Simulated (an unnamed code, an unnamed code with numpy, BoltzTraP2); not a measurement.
# Strain and the band edges of KLiI2 (invented, CuAu-ordered zincblende type), part 2 of 2

What does a small strain do to the gap and valleys of KLiI2 (invented, CuAu-ordered zincblende type)? The cell was relaxed beforehand at this level; its volume lies 2.6 % under that of the starting entry.

unnamed code; DFT PBEsol, scalar-relativistic, plane waves, PAW.

So far. Step 5 (Strained cell: uniform, -0.5 %): The pressure is 0.18 GPa.

## (8) Strained cell: along z, +0.5 %

A stretch along z gives the potentials and stresses for that axis.

The cell differs from the one that the last finished run ended in (a 4.816 → 4.841 Å, c 7.453 → 7.490 Å).

Contents of input.yaml:

```yaml
crystal:
  lattice:
    - [4.8406302193, 0.0, 0.0]
    - [0.0, 4.8406302193, 0.0]
    - [0.0, 0.0, 7.4903695077]
  atoms:
    - { symbol: Li, position: [0.0, 0.0, 0.0] }
    - { symbol: K, position: [0.5, 0.5, 0.5] }
    - { symbol: I, position: [0.0, 0.5, 0.1883839449] }
    - { symbol: I, position: [0.5, 0.0, 0.8116160551] }
kpoints:
  mp_grid: { grid: [4, 4, 4] }
hamiltonian:
  xc: pbesol
scf:
  occupations: { method: gaussian, width: 0.01 }
  n_extra_bands: 8
output:
  forces: true
  stress: true
  eigenvalues: true
  eigenstates: { kpoints: [[0.0, 0.0, 0.0], [0.0, 0.0, 0.5]] }
  write_potential: true
  volumetric_format: npy
relax:
  adjacent_minimum: "off"
  f_tol: 0.002
  max_steps: 30
```

Command:

```sh
$ dft run input.yaml --threads 2 --pin off --max-ram 5120MiB --backend cpu --events-out ev --progress --plain --runs-dir out
```

Numbers of over 12 decimals in the logs are rounded to 6 here.

Output:

```text
[...]
Crystal: 4 atoms, lattice volume = 175.512 Å³
Basis set: ecut = 420 eV, 3437 PW (Γ), exchange–correlation on 72×72×108 points (8 copies of the dense FFT grid, shifted against one another)
Bands: 31, of which v1, the nominal top of the filled ones, is band 23 counted from 1 (22 counted from 0)
Symmetry: 8 space group operations
[...]
k-point 17: bands = [... 19 lower, 0.2021, 0.4646, 0.4646, 0.6775, 6.5903, 6.5903, 7.0799, 8.5901, ... 4 higher]
--- Relaxed structure (2 steps of the walk, 2 accepted, 0 SCFs on fresh bases) ---
  F+E_penalty+E_count = -16588.61431948 eV   max|allowed force component| = 7.015e-4 eV/Å
  atoms:
    - { symbol: Li, position: [0, 0.0, 0] }
    - { symbol: K, position: [0.5, 0.5, 0.500000] }
    - { symbol: I, position: [0, 0.5, 0.188752] }
    - { symbol: I, position: [0.5, 0.0, 0.811248] }
[key lines of the parts left out:]
SCF converged after 4 iterations
Free energy (F): -16588.614319 eV
Fermi energy:    3.010267 eV
P = ⅓ Tr σ = -0.0611 GPa (-0.611 kbar)
```

It took 8.2 s on 2 threads of Arm Neoverse V2, shared host; peak memory 0.43 GiB.

From the run's Fermi level; bands 1 to 23 are filled. Levels at the listed points:

```csv
k1,k2,k3,band 21 (eV),band 22 (eV),band 23 (eV),band 24 (eV),band 25 (eV),band 26 (eV)
0,0,0,-2.087,-1.869,-1.869,1.843,2.754,4.153
0,0,0.5,-2.504,-1.843,-1.843,2.893,3.23,3.73
```

## (9) Strained cell: along z, -0.5 %

The opposite sign, so that central differences cancel the even orders.

The cell differs from the one that the last finished run ended in (c 7.490 → 7.416 Å).

Changes to input.yaml since step 8:

```diff
@@ -4,3 +4,3 @@
     - [0.0, 4.8406302193, 0.0]
-    - [0.0, 0.0, 7.4903695077]
+    - [0.0, 0.0, 7.4158384679]
   atoms:
```

Output:

```text
[...]
Crystal: 4 atoms, lattice volume = 173.766 Å³
Basis set: ecut = 420 eV, 3421 PW (Γ), exchange–correlation on 72×72×100 points (8 copies of the dense FFT grid, shifted against one another)
Bands: 31, of which v1, the nominal top of the filled ones, is band 23 counted from 1 (22 counted from 0)
Symmetry: 8 space group operations
[...]
k-point 17: bands = [... 19 lower, 0.2663, 0.5241, 0.5241, 0.7497, 6.6736, 6.6736, 7.1689, 8.7111, ... 4 higher]
--- Relaxed structure (2 steps of the walk, 2 accepted, 0 SCFs on fresh bases) ---
  F+E_penalty+E_count = -16588.61440030 eV   max|allowed force component| = 1.045e-4 eV/Å
  atoms:
    - { symbol: Li, position: [0, 0.0, 0.0] }
    - { symbol: K, position: [0.5, 0.5, 0.5] }
    - { symbol: I, position: [0, 0.5, 0.187980] }
    - { symbol: I, position: [0.5, 0.0, 0.812020] }
[key lines of the parts left out:]
SCF converged after 4 iterations
Free energy (F): -16588.614400 eV
Fermi energy:    3.084818 eV
P = ⅓ Tr σ = 0.0674 GPa (0.674 kbar)
```

It took 9.4 s on 2 threads; peak memory 0.42 GiB; 18 s of CPU time.

From the run's Fermi level; bands 1 to 23 are filled. Levels at the listed points:

```csv
k1,k2,k3,band 21 (eV),band 22 (eV),band 23 (eV),band 24 (eV),band 25 (eV),band 26 (eV)
0,0,0,-2.094,-1.88,-1.88,1.853,2.736,4.132
0,0,0.5,-2.518,-1.853,-1.853,2.919,3.252,3.742
```

## (10) Deformation potentials

Levels of different cells share no zero. Differences between bands need none; single edges are taken against the potential at the nuclei and a deep semicore band.

This step: DFT PBEsol, scalar-relativistic, plane waves, PAW (unnamed code with numpy post-processing).

Numbers from this step:

| Quantity | Value |
| --- | --- |
| modulus for uniform scaling (Voigt) | 11.4 GPa |
| conduction volume potential | 1.31 eV, from the deepest semicore band |
| valence volume potential | 2.267 eV, from the deepest semicore band |
| longitudinal constants | 14.5, 14.5, 16.7 GPa, along x, y and z of the run's Cartesian frame, ions relaxed |
| effective acoustic potentials | 1.33, 2.55 eV, electrons and holes, as the scattering model takes them: the volume part, with a shear part where a uniaxial potential or b and d were obtained; below cubic symmetry the r.m.s. over the strain directions that were run, each counted once |
| bulk modulus | 10.6 GPa |
| volume deformation potential of the gap | -0.958 eV, dE_gap/dlnV |
| pressure coefficient of the gap | 31.6 meV/GPa |

Central differences at +-0.005; hydro per unit volume strain; mean over a degenerate set; potential at the nuclei: smooth potential under a Gaussian of 0.2 Å, mean over atoms; neither reference gives absolute potentials. Deformation, by row:

```csv
strain,band,point,kx (Å⁻¹),ky (Å⁻¹),kz (Å⁻¹),"dE/d(strain), from the electrostatic potential at the nuclei (eV)",the same from the deepest semicore band (eV),lowest branch less the mean (eV),highest branch less the mean (eV)
hydro,conduction,Γ,0,0,0,-0.307,1.31,-,-
hydro,valence,Z,0,0,-0.422,0.651,2.267,0,0
xx,conduction,Γ,0,0,0,-0.113,1.876,-,-
xx,valence,Z,0,0,-0.422,0.326,2.314,-1.718,1.718
zz,conduction,Γ,0,0,0,-0.703,0.157,-,-
zz,valence,Z,0,0,-0.422,1.303,2.164,0,0
```

One per cent more volume, by uniform scaling, moves the gap of 3.70 eV by -10 meV.

## (11) Outcome

```json
{"modulus for uniform scaling (Voigt)": "11.4 GPa", "conduction volume potential": "1.31 eV, from the deepest semicore band", "valence volume potential": "2.267 eV, from the deepest semicore band", "longitudinal constants": "14.5, 14.5, 16.7 GPa, along x, y and z of the run's Cartesian frame, ions relaxed", "effective acoustic potentials": "1.33, 2.55 eV, electrons and holes, as the scattering model takes them: the volume part, with a shear part where a uniaxial potential or b and d were obtained; below cubic symmetry the r.m.s. over the strain directions that were run, each counted once", "bulk modulus": "10.6 GPa", "volume deformation potential of the gap": "-0.958 eV, dE_gap/dlnV", "pressure coefficient of the gap": "31.6 meV/GPa"}
```

What this shows: The gap changes by -0.96 eV per unit of uniform volume strain, and by 32 meV per GPa of hydrostatic pressure. Uniform shrinking of the cell opens the gap. Pressure strains the axes unevenly, so the pressure coefficient follows from the strain along each axis and is not the volume potential over the bulk modulus. Differences between bands need no reference. Shifts of a single edge depend on the reference, and neither one used here is absolute. Spin–orbit coupling is left out, which can shift and split bands of the heavier elements. The structure was built on a prototype and is not known to exist; its stability against other structures was not tested. Below cubic symmetry pressure strains the axes unequally, so the pressure coefficient is built from the potentials along the axes and differs from −a/B.

[Launcher and loader lines and one remark on files are left out of these logs.]

[Logs are printed without paths, hosts, clocks, repeated set-up lines and the standing remarks that a program may print on its own settings, such as how far it seeks lower states.]

[Hosts, paths, dates, database ids (printed as entryN), source tags and the programs' standing remarks are cut or masked in the printed files.]
